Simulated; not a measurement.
## Band gap of WS2/WS2 (bilayer of trigonal-prismatic sheets, stacked parallel) from density functionals to GW

Aim: the gap of WS2/WS2 (bilayer of trigonal-prismatic sheets, stacked parallel) at several levels of theory on one structure, with the time that each takes.

Method: density functionals, hybrids and G0W0, plane waves, PAW.

## 1. The structure

The cell holds 6 atoms: 2 W and 4 S. Cell: a = 3.157 Å, b = 3.157 Å, c = 42.900 Å, α = 90.0°, β = 90.0°, γ = 120.0°. Regions: layer 1 (WS2), 3 atoms (1 W and 2 S); layer 2 (WS2), 3 atoms (1 W and 2 S). Vacuum lies along c.

The structure was relaxed with PBE-D3(BJ). The runs that relaxed it are not among those shown. Spin-orbit coupling is left out unless a step names it. The Coulomb interaction is cut off across the vacuum.

## 2. PBE on the 9×9×1 mesh

The cheap functional maps the bands first; the places of the edges decide which points the dearer methods must see.

This step: DFT, PBE, plane waves, PAW; PAW set soft_1.

Input file input.yaml:

```yaml
crystal:
  lattice:
    - [3.1569631836, 0.0, 0.0]
    - [-1.5784815918, 2.7340103158, 0.0]
    - [0.0, 0.0, 42.9]
  atoms:
    - { symbol: W, position: [0.3333333333, 0.6666666667, 0.4221039433] }
    - { symbol: S, position: [0.6666666667, 0.3333333333, 0.4588163664] }
    - { symbol: S, position: [0.6666666667, 0.3333333333, 0.385347574] }
    - { symbol: W, position: [0.3333333333, 0.6666666667, 0.5778960567] }
    - { symbol: S, position: [0.6666666667, 0.3333333333, 0.614652426] }
    - { symbol: S, position: [0.6666666667, 0.3333333333, 0.5411836336] }
  periodic: [true, true, false]
kpoints:
  mp_grid: { grid: [9, 9, 1] }
  band_path:
    path:
      - [0, 0, 0]
      - [0.5, 0, 0]
      - [0.3333333333333, 0.3333333333333, 0]
      - [0, 0, 0]
    npoints: 10
hamiltonian:
  xc: pbe
  pseudopotentials: { kind: paw, paw: { folder: soft_1 } }
scf:
  occupations: { method: fermi_dirac, width: 0.02 }
  n_extra_bands: 6
output:
  eigenvalues: true
  write_density: true
  write_potential: true
  elf: true
  volumetric_format: npy
```

Run with:

```console
> dft run input.yaml --threads 3 --pin off --max-ram 92160MiB --backend cuda --events-out ev --progress --plain --runs-dir out --devices 1 --max-vram 13GiB
```

Numbers of over 12 decimals in the logs are rounded to 6 here.

Output:

```text
scf.n_extra_bands = 6 over 26 filled bands (N_el = 52.0): the run solves 32 bands
GPUs: using 1 of 1 available (devices: 1).
Engine: dft, x86_64-unknown-linux-gnu
Pseudopotentials: kind: paw
Pseudopotential: W, paw, valence charge 14, recommended cutoff 420 eV (normal), soft_1/W.paw
Pseudopotential: S, paw, valence charge 6, recommended cutoff 420 eV (normal), soft_1/S.paw
Functional definition: PBE
  parameter kappa = 0.804
  parameter beta = 0.066725
  exchange = pbe_x(kappa = kappa, mu = beta*pi^2/3)
  correlation = pbe_c(beta = beta)
device memory: the entry about to start is reckoned to put 3.1 GiB on a device that reports 56.5 GiB free (of which the cap on the GPU budget leaves the run 13.0 GiB)
GPU FFT provider: cuFFT
GPU libraries: cuBLAS 13.8.2, cuFFT 12.4.0, cuSOLVER 12.3.4
Crystal: 6 atoms, lattice volume = 370.277 Å³
Basis set: ecut = 420 eV, 7163 PW (Γ)
Bands: 32, of which v1, the nominal top of the filled ones, is band 26 counted from 1 (25 counted from 0)
Symmetry: 12 space group operations
Space group: P-6m2 (ITA 187), of the structure as read, at distance tolerance 7.2e-5 Å
k-points: 12 of 81 (time reversal used)
Non-local potential: W, projectors of the file, l = 0: 3, l = 1: 2, l = 2: 2, l = 3: 1
Non-local potential: S, projectors of the file, l = 0: 2, l = 1: 2, l = 2: 1
PAW form: soft (Blöchl's): semilocal exchange-correlation on the pseudo side does not see the compensation charge
PAW one-centre angular grid: W, 590 points (default); XC on 64 Gauss nodes
PAW one-centre angular grid: S, 110 points (default); XC on 64 Gauss nodes
Initial density: superposition of atomic densities (neutral atoms: chi_scale 0, normalization atom)
Initial wavefunctions: pseudopotential atomic-orbital guess
GPU buffer pool allocated for 165888 grid points (all kernels)
GPU transforms: local potential and band sums: pruned to the plane-wave sphere, on 24×24×288
Functional: x = pbe(κ = 0.804, μ = 0.219515), c = pbe(β = 0.066725)
SCF iter   1: F=—  HF=-24385.837468 eV  |F-HF|=—  |Δ(HF+E_count)|=         —  Δρ=2.53e-2  dr2=2.71e0  ethr=3.10e-3  ⟨swp⟩=16.2  Hψ=3313  notcnv=0
preconditioner: auto → Resta (q_TF=auto, 1.967 Å⁻¹)  ε∞=2.8  [insulator: Δε(μ)=1.656 eV  Ē_g=8.729 eV  σ=0.020 eV  W_gap=1.00  n_scr=26 (ndim 8)  ℏωp=11.6 eV  f_vac=0.681  D(μ)=0.00/eV (n_scr^D=0)  ε∞_Penn≈2.8  vacuum switching on, ρ_ref=5.5e-3 e/Å³]
SCF iter   2: F=—  HF=-24385.114484 eV  |F-HF|=—  |Δ(HF+E_count)|=   7.23e-1  Δρ=1.06e-2  dr2=6.27e-1  ethr=3.10e-3  ⟨swp⟩=3.9  Hψ=1047  notcnv=0
SCF iter   3: F=—  HF=-24385.038970 eV  |F-HF|=—  |Δ(HF+E_count)|=   7.55e-2  Δρ=6.47e-3  dr2=2.38e-1  ethr=1.21e-3  ⟨swp⟩=4.2  Hψ=897  notcnv=0
SCF iter   4: F=—  HF=-24385.006687 eV  |F-HF|=—  |Δ(HF+E_count)|=   3.23e-2  Δρ=2.03e-3  dr2=1.10e-2  ethr=4.57e-4  ⟨swp⟩=3.8  Hψ=898  notcnv=0
SCF iter   5: F=—  HF=-24385.006152 eV  |F-HF|=—  |Δ(HF+E_count)|=   5.35e-4  Δρ=2.67e-4  dr2=7.38e-4  ethr=2.12e-5  ⟨swp⟩=3.7  Hψ=1032  notcnv=0
SCF iter   6: F=—  HF=-24385.006364 eV  |F-HF|=—  |Δ(HF+E_count)|=   2.13e-4  Δρ=1.84e-4  dr2=1.19e-3  ethr=1.42e-6  ⟨swp⟩=3.8  Hψ=929  notcnv=0
SCF iter   7: F=—  HF=-24385.006353 eV  |F-HF|=—  |Δ(HF+E_count)|=   1.10e-5  Δρ=6.35e-5  dr2=8.13e-5  ethr=1.42e-6  ⟨swp⟩=2.7  Hψ=533  notcnv=0
SCF iter   8: F=—  HF=-24385.006515 eV  |F-HF|=—  |Δ(HF+E_count)|=   1.61e-4  Δρ=2.16e-5  dr2=7.31e-6  ethr=1.56e-7  ⟨swp⟩=3.0  Hψ=703  notcnv=0
SCF iter   9: F=—  HF=-24385.006515 eV  |F-HF|=—  |Δ(HF+E_count)|=   5.39e-8  Δρ=3.32e-6  dr2=2.08e-7  ethr=1.41e-8  ⟨swp⟩=3.3  Hψ=797  notcnv=0
SCF iter  10: F=-24385.006515 eV  HF=-24385.006515 eV  |F-HF|=3.15e-8  |Δ(HF+E_count)|=   3.38e-8  Δρ=1.86e-6  dr2=3.85e-8  ethr=1.92e-10  ⟨swp⟩=8.3  Hψ=1602  notcnv=0
SCF 1 converged in 10 iterations: F = -24385.006515 eV  dr2 = 3.85e-8
[...]
device memory: the entry about to start is reckoned to put 3.9 GiB on a device that reports 54.3 GiB free (of which the cap on the GPU budget leaves the run 13.0 GiB)
NSCF: frozen V_eff on 31 k-points
WARN: The output density's exchange-correlation potential varies sharply where the density is thin. Do not read a vacuum level from v_tot or v_xc, or from such a field of the output density. On a cell that repeats whose density bears no net charge and no dipole along the vacuum's axis use v_es (v_loc + v_h of the components); under efield.dipole_correction with no amplitude use v_es + v_field, which holds any externa [...]
SCF converged after 10 iterations
Free energy (F): -24385.006515 eV
Harris-Foulkes:  -24385.006515 eV  (|F-HF|=3.15e-8)
Internal energy: -24385.006515 eV  (E = F + TS)
E sigma→0 (E₀):  -24385.006515 eV
Fermi energy:    -4.659810 eV
--- Per-component energies (eV) ---
  E_band       = -1244.477881
  E_kinetic    = 1269.022534
  E_local      = -191953.612178  (includes V_loc(G=0)·N_el)
  E_nonlocal   = 87.671323
  E_hartree    = 95255.040893
  E_xc         = -892.058788
  E_vxc        = -795.049602  (∫ρ·V_xc dr)
  E_paw        = -19589.418502  (= ΣΔE_a)
  E_vpaw       = -362.542512  (= ΣTr[D̂ρ^β])
  E_aug_tail   = 0.000309  (compensation charges beyond the density's cutoff)
  E_ewald      = 91438.347894
  E_smearing   = -0.000000  (= −TS)
  E_closure    = 0.000000  (closes the sum)
  Σ components = -24385.006515   (vs F -24385.006515, Δ=0.00e0)
--- Band table (eV; the first three rows and the last of 12) ---
  k-point 0: bands = [... 22 lower, -7.2480, -7.2480, -6.0068, -5.5057, -2.7620, -2.7620, -2.7286, -2.7286, ... 2 higher]
  k-point 1: bands = [... 22 lower, -7.2125, -6.9043, -6.0659, -5.6764, -3.1579, -2.9810, -2.9019, -2.8111, ... 2 higher]
  k-point 2: bands = [... 22 lower, -7.4975, -7.0852, -6.4902, -6.3140, -3.6047, -3.2332, -3.0875, -3.0420, ... 2 higher]
  k-point 11: bands = [... 22 lower, -8.3089, -7.9233, -5.7115, -5.6653, -3.7570, -3.7564, -2.5707, -2.2478, ... 2 higher]
```

Run time: 18 s. Hardware: 1 × NVIDIA H100 80GB HBM3 (shared by 6 runs) with 3 threads of AMD EPYC 7R13 (Zen 3), shared host; peak memory 0.99 GiB.

In the SCF lines HF is the Harris–Foulkes energy and dr2 the Hartree energy of the density residual, in eV; the loop may stop once dr2 is under the threshold and the program's other checks hold. Hψ counts applications of the Hamiltonian.

Numbers from this step:

* filled bands: 26
* gap: 1.661 eV
* valence top at: Γ
* conduction bottom at: k = (0.167, 0.167, 0.000)
* least direct gap: 1.908 eV
* cell height: 42.9 Å
* thickness between outer atoms: 9.837 Å
* ionisation potential (top face): 5.506 eV
* electron affinity (top face): 3.844 eV

The gap is indirect, with the least direct gap 0.25 eV higher.

## 3. PBE+SOC on the 9×9×1 mesh

The many-body steps leave out spin-orbit coupling, so its effect is taken from a two-component run, with twice the bands.

This step: DFT, PBE with spin-orbit coupling, plane waves, PAW; PAW set soft_1.

Changes to input.yaml since step 2:

```diff
@@ -17,18 +17,17 @@
     path:
-      - [0, 0, 0]
-      - [0.5, 0, 0]
-      - [0.3333333333333, 0.3333333333333, 0]
-      - [0, 0, 0]
-    npoints: 10
+      - [0.0, 0.0, 0.0]
+      - [0.5, 0.0, 0.0]
+      - [0.3333333333, 0.3333333333, 0.0]
+      - [0.1666666667, 0.1666666667, 0.0]
+    npoints: 1
 hamiltonian:
   xc: pbe
-  pseudopotentials: { kind: paw, paw: { folder: soft_1 } }
+  pseudopotentials: { kind: paw_fr, paw: { folder: soft_1 } }
 scf:
-  occupations: { method: fermi_dirac, width: 0.02 }
-  n_extra_bands: 6
+  occupations: { method: fixed }
+  n_extra_bands: 12
+magnetization:
+  noncollinear: true
+  spin_orbit: true
 output:
   eigenvalues: true
-  write_density: true
-  write_potential: true
-  elf: true
-  volumetric_format: npy
```

Output:

```text
[...]
GPUs: using 1 of 1 available (devices: 1).
[...]
non-collinear run that drives no moment, with spin-orbit: no starting moment large enough to seed its density (crystal.atoms[].spin), no starting occupations that ask for one, no magnetisation constraint and no magnetic field, so the semilocal B_xc is pinned to zero
[...]
GPU FFT provider: cuFFT
GPU libraries: cuBLAS 13.8.2, cuFFT 12.4.0, cuSOLVER 12.3.4
Crystal: 6 atoms, lattice volume = 370.277 Å³
Basis set: ecut = 420 eV, 7163 PW (Γ)
Bands: 64, of which v1, the nominal top of the filled ones, is band 52 counted from 1 (51 counted from 0)
Symmetry: 12 space group operations + 12 with time reversal
[...]
k-points: 12 of 81 (time reversal used)
Projection manifold: j_resolved (fully-relativistic pseudo-atomic orbitals)
[...]
GPU buffer pool allocated for 165888 grid points (all kernels)
[...]
site 1: m = (+0.0000, +0.0000, +0.0000) μB, |m| = 0.0000 μB  (R = 0.99 Å)
  site 2: m = (+0.0000, +0.0000, +0.0000) μB, |m| = 0.0000 μB  (R = 0.99 Å)
  site 3: m = (+0.0000, +0.0000, +0.0000) μB, |m| = 0.0000 μB  (R = 0.99 Å)
  site 4: m = (+0.0000, +0.0000, +0.0000) μB, |m| = 0.0000 μB  (R = 0.99 Å)
  site 5: m = (+0.0000, +0.0000, +0.0000) μB, |m| = 0.0000 μB  (R = 0.99 Å)
Free energy (F): -24434.256940 eV
[...]
Internal energy: -24434.256940 eV  (E = F + TS)
E sigma→0 (E₀):  -24434.256940 eV
Fermi energy:    -5.444284 eV
[...]
--- Band table (eV; the first three rows and the last of 12) ---
  k-point 0: bands = [... 48 lower, -5.9702, -5.9702, -5.4793, -5.4793, -2.8350, -2.8350, -2.8150, -2.8150, ... 8 higher]
  k-point 1: bands = [... 48 lower, -6.0376, -6.0376, -5.6559, -5.6559, -3.2095, -3.2095, -3.0714, -3.0714, ... 8 higher]
  k-point 2: bands = [... 48 lower, -6.4667, -6.4667, -6.2940, -6.2940, -3.6402, -3.6402, -3.3226, -3.3226, ... 8 higher]
  k-point 11: bands = [... 48 lower, -5.9074, -5.8688, -5.4963, -5.4443, -3.8033, -3.7920, -3.7627, -3.7588, ... 8 higher]
[key lines of the parts left out:]
SCF converged after 11 iterations
Magnetization: |M| = 0.0000 μB,  M = (+0.0000, +0.0000, +0.0000) μB
```

It took 15 s on 1 × NVIDIA H100 80GB HBM3 (shared by 6 runs) with 3 threads; peak memory 1 GiB.

Numbers from this step:

```yaml
gap: 1.479 eV
valence_top_at: K
conduction_bottom_at: k = (0.167, 0.167, 0.000)
least_direct_gap: 1.641 eV
cell_height: 42.9 Å
thickness_between_outer_atoms: 9.837 Å
ionisation_potential_top_face: 5.444 eV
electron_affinity_top_face: 3.965 eV
```

The gap stands −0.18 eV against PBE, and the valence top moves to (0.333, 0.333, 0.000).

## 4. HSE06 on the 9×9×1 mesh

The screened hybrid is the usual rung above semilocal functionals: a quarter of exact exchange, cut off beyond a few ångström.

This step: DFT, HSE06, plane waves, PAW; PAW set soft_1.

Changes to input.yaml since step 3:

```diff
@@ -23,10 +23,7 @@
 hamiltonian:
-  xc: pbe
-  pseudopotentials: { kind: paw_fr, paw: { folder: soft_1 } }
+  xc: hse06
+  pseudopotentials: { kind: paw, paw: { folder: soft_1 } }
 scf:
   occupations: { method: fixed }
-  n_extra_bands: 12
-magnetization:
-  noncollinear: true
-  spin_orbit: true
+  n_extra_bands: 6
 output:
```

Output:

```text
[...]
GPUs: using 1 of 1 available (devices: 1).
[...]
davidson cushion auto → on  (no smearing: the cushion is to keep the highest requested band from converging to the state above it; pin scf.eigensolver.cushion to override)
[...]
GPU FFT provider: cuFFT
GPU libraries: cuBLAS 13.8.2, cuFFT 12.4.0, cuSOLVER 12.3.4
Crystal: 6 atoms, lattice volume = 370.277 Å³
Basis set: ecut = 420 eV, 7163 PW (Γ)
[...]
k-point 0: bands = [... 22 lower, -7.8746, -7.8746, -6.4605, -5.9262, -2.4368, -2.4368, -2.4015, -2.4015, ... 2 higher]
  k-point 1: bands = [... 22 lower, -7.8905, -7.5792, -6.5431, -6.1265, -2.9110, -2.7117, -2.5801, -2.5407, ... 2 higher]
  k-point 2: bands = [... 22 lower, -8.2450, -7.8029, -7.0307, -6.8374, -3.4035, -3.0017, -2.8471, -2.7989, ... 2 higher]
  k-point 11: bands = [... 22 lower, -9.1735, -8.7473, -6.1171, -6.0689, -3.6638, -3.6633, -2.2131, -1.8515, ... 2 higher]
  the weakly bound empty levels are not read free of the cell's end (exact_exchange)
[key lines of the parts left out:]
Free energy (F): -24388.954297 eV
Fermi energy:    -5.926229 eV
```

Run time: 43 s. Hardware: 1 × NVIDIA H100 80GB HBM3 (shared by 6 runs) with 3 threads; peak memory 1.9 GiB.

This step gave:

```
gap                             : 2.254 eV
valence top at                  : Γ
conduction bottom at            : k = (0.167, 0.167, 0.000)
least direct gap                : 2.405 eV
ionisation potential (top face) : 5.926 eV
electron affinity (top face)    : 3.673 eV
```

The gap stands +0.59 eV against PBE.

## 5. G0W0@PBE, 9×9×1 mesh, 601 empty bands, screening to 80 eV, PAW set soft_1 files

G0W0 replaces the xc potential by the self-energy, built once from these orbitals. Only a window of levels is corrected, while the sums run over the empty bands that the input names. This step takes PAW set soft_1 files.

This step: G0W0 on PBE, plane waves, PAW; PAW set soft_1.

Changes to input.yaml since step 4:

```diff
@@ -15,11 +15,4 @@
   mp_grid: { grid: [9, 9, 1] }
-  band_path:
-    path:
-      - [0.0, 0.0, 0.0]
-      - [0.5, 0.0, 0.0]
-      - [0.3333333333, 0.3333333333, 0.0]
-      - [0.1666666667, 0.1666666667, 0.0]
-    npoints: 1
 hamiltonian:
-  xc: hse06
+  xc: pbe
   pseudopotentials: { kind: paw, paw: { folder: soft_1 } }
@@ -27,4 +20,8 @@
   occupations: { method: fixed }
-  n_extra_bands: 6
-output:
-  eigenvalues: true
+  convergence: { dr2_threshold: 1.0e-10 }
+gw:
+  n_empty_bands: 601
+  ecut_chi: 80.0
+  qp_bands: [v2, c2]
+  qp_kpoints: band_edges
+  screening: { model: contour_deformation }
```

Output:

```text
GPUs: using 1 of 1 available (devices: 1).
[...]
GPU FFT provider: cuFFT
GPU libraries: cuBLAS 13.8.2, cuFFT 12.4.0, cuSOLVER 12.3.4
Crystal: 6 atoms, lattice volume = 370.277 Å³
Basis set: ecut = 420 eV, 7163 PW (Γ)
Bands: 32, of which v1, the nominal top of the filled ones, is band 26 counted from 1 (25 counted from 0)
[... 1 set-up line as in the run before ...]
[...]
k-points: 12 of 81 (time reversal used)
[...]
1    28     -2.9809   -13.4199    -3.8134   -17.7856  0.7416    -2.4213    -2.4286  root
[...]
11    25     -5.7113   -18.7404     0.5199   -18.0542  0.7491    -5.8779    -5.8775  root
    11    26     -5.6652   -18.8836     0.5076   -18.2219  0.7490    -5.8196    -5.8192  root
    11    27     -3.7569   -15.8357    -3.5368   -19.9131  0.7491    -3.2111    -3.2164  root
    11    28     -3.7563   -15.8439    -3.5334   -19.9179  0.7491    -3.2105    -3.2158  root
[key lines of the parts left out:]
SCF converged after 14 iterations
Free energy (F): -24385.006515 eV
Fermi energy:    -5.505543 eV
```

Wall time 3.8 min (1 × NVIDIA H100 80GB HBM3 (shared by 6 runs) with 3 threads); peak memory 3 GiB; 6 min of CPU time.

This step gave:

* bands summed: 627
* plane waves in the screening matrix: 579
* G0W0 gap on the mesh: 2.391 eV
* k of the valence top: 0, 0, 0
* k of the conduction bottom: 0.1111, 0.2222, 0
* starting gap on the mesh: 1.747 eV
* least direct G0W0 gap on the computed points: 2.603 eV

The gap on the mesh goes from 1.75 eV to 2.39 eV, a correction of +0.64 eV. Between the two edge states, bare exchange in place of the xc potential would open the gap by 5.00 eV, and correlation takes back 4.35 eV. The start differs from the 1.66 eV found before because this mesh misses an edge.

## 6. Gap and cost by level

Times are wall times on 1 × NVIDIA H100 80GB HBM3 (shared by 6 runs) with 3 threads of AMD EPYC 7R13 (Zen 3), shared host, good to a factor of about two. G0W0 rows are gaps on the mesh, lowered by the amount that the mesh misses the start's edges, a rough step that assumes the same correction there, and left as they are where G0W0 moved an edge. Each GW time includes its own self-consistent start, and the row with a band path holds that path's cost.

| level | mesh | empty bands, cutoff | gap (eV) | least direct gap (eV) | time |
| --- | --- | --- | --- | --- | --- |
| PBE | 9×9×1 | - | 1.66 | 1.91 | 18 s |
| PBE+SOC | 9×9×1 | - | 1.48 | 1.64 | 15 s |
| HSE06 | 9×9×1 | - | 2.25 | 2.41 | 43 s |
| G0W0@PBE | 9×9×1 | 601, 80 eV | 2.31 | - | 3.8 min |

## 7. Results

| Property | Result |
| --- | --- |
| PBE | 1.66 eV |
| PBE+SOC | 1.48 eV |
| HSE06 | 2.25 eV |
| G0W0@PBE | 2.31 eV (627 bands) |
| how G0W0 is read | gap on the mesh, lowered by the amount that the mesh misses the start's edges, a rough step that assumes the same correction there |
| known limits | not at the basis limit; coarse mesh for a sheet; no spin-orbit coupling |

In words: The lowest rung within 0.25 eV of G0W0@PBE is HSE06 (2.25 eV). Of the functionals, HSE06 lies nearest G0W0@PBE (−0.05 eV), at 0.19 times its time. Spin-orbit coupling changes the PBE gap by −0.18 eV; only rows marked SOC hold it. Bands and cutoff are finite, so the gap is not at the basis limit. The miss can reach some tenths of an eV and take either sign; the mesh is an error of its own. The mesh in the plane is coarse for a sheet; gap and any exciton binding can still move on denser ones.

[Paths, hosts, dates, memory and timing lines, banners, echoed tables and standing remarks are left out of the program output.]

[Logs are printed without paths, hosts, clocks, repeated set-up lines and the standing remarks that a program may print on its own settings, such as how far it seeks lower states.]

[Runs of the session that timed out or met a known fault of the program may be left out.]

[Cells called generated may have been cut or substituted from an entry of the Crystallography Open Database or the Materials Project.]

[Hosts, paths, dates, database ids (printed as entryN), source tags and the programs' standing remarks are cut or masked in the printed files.]
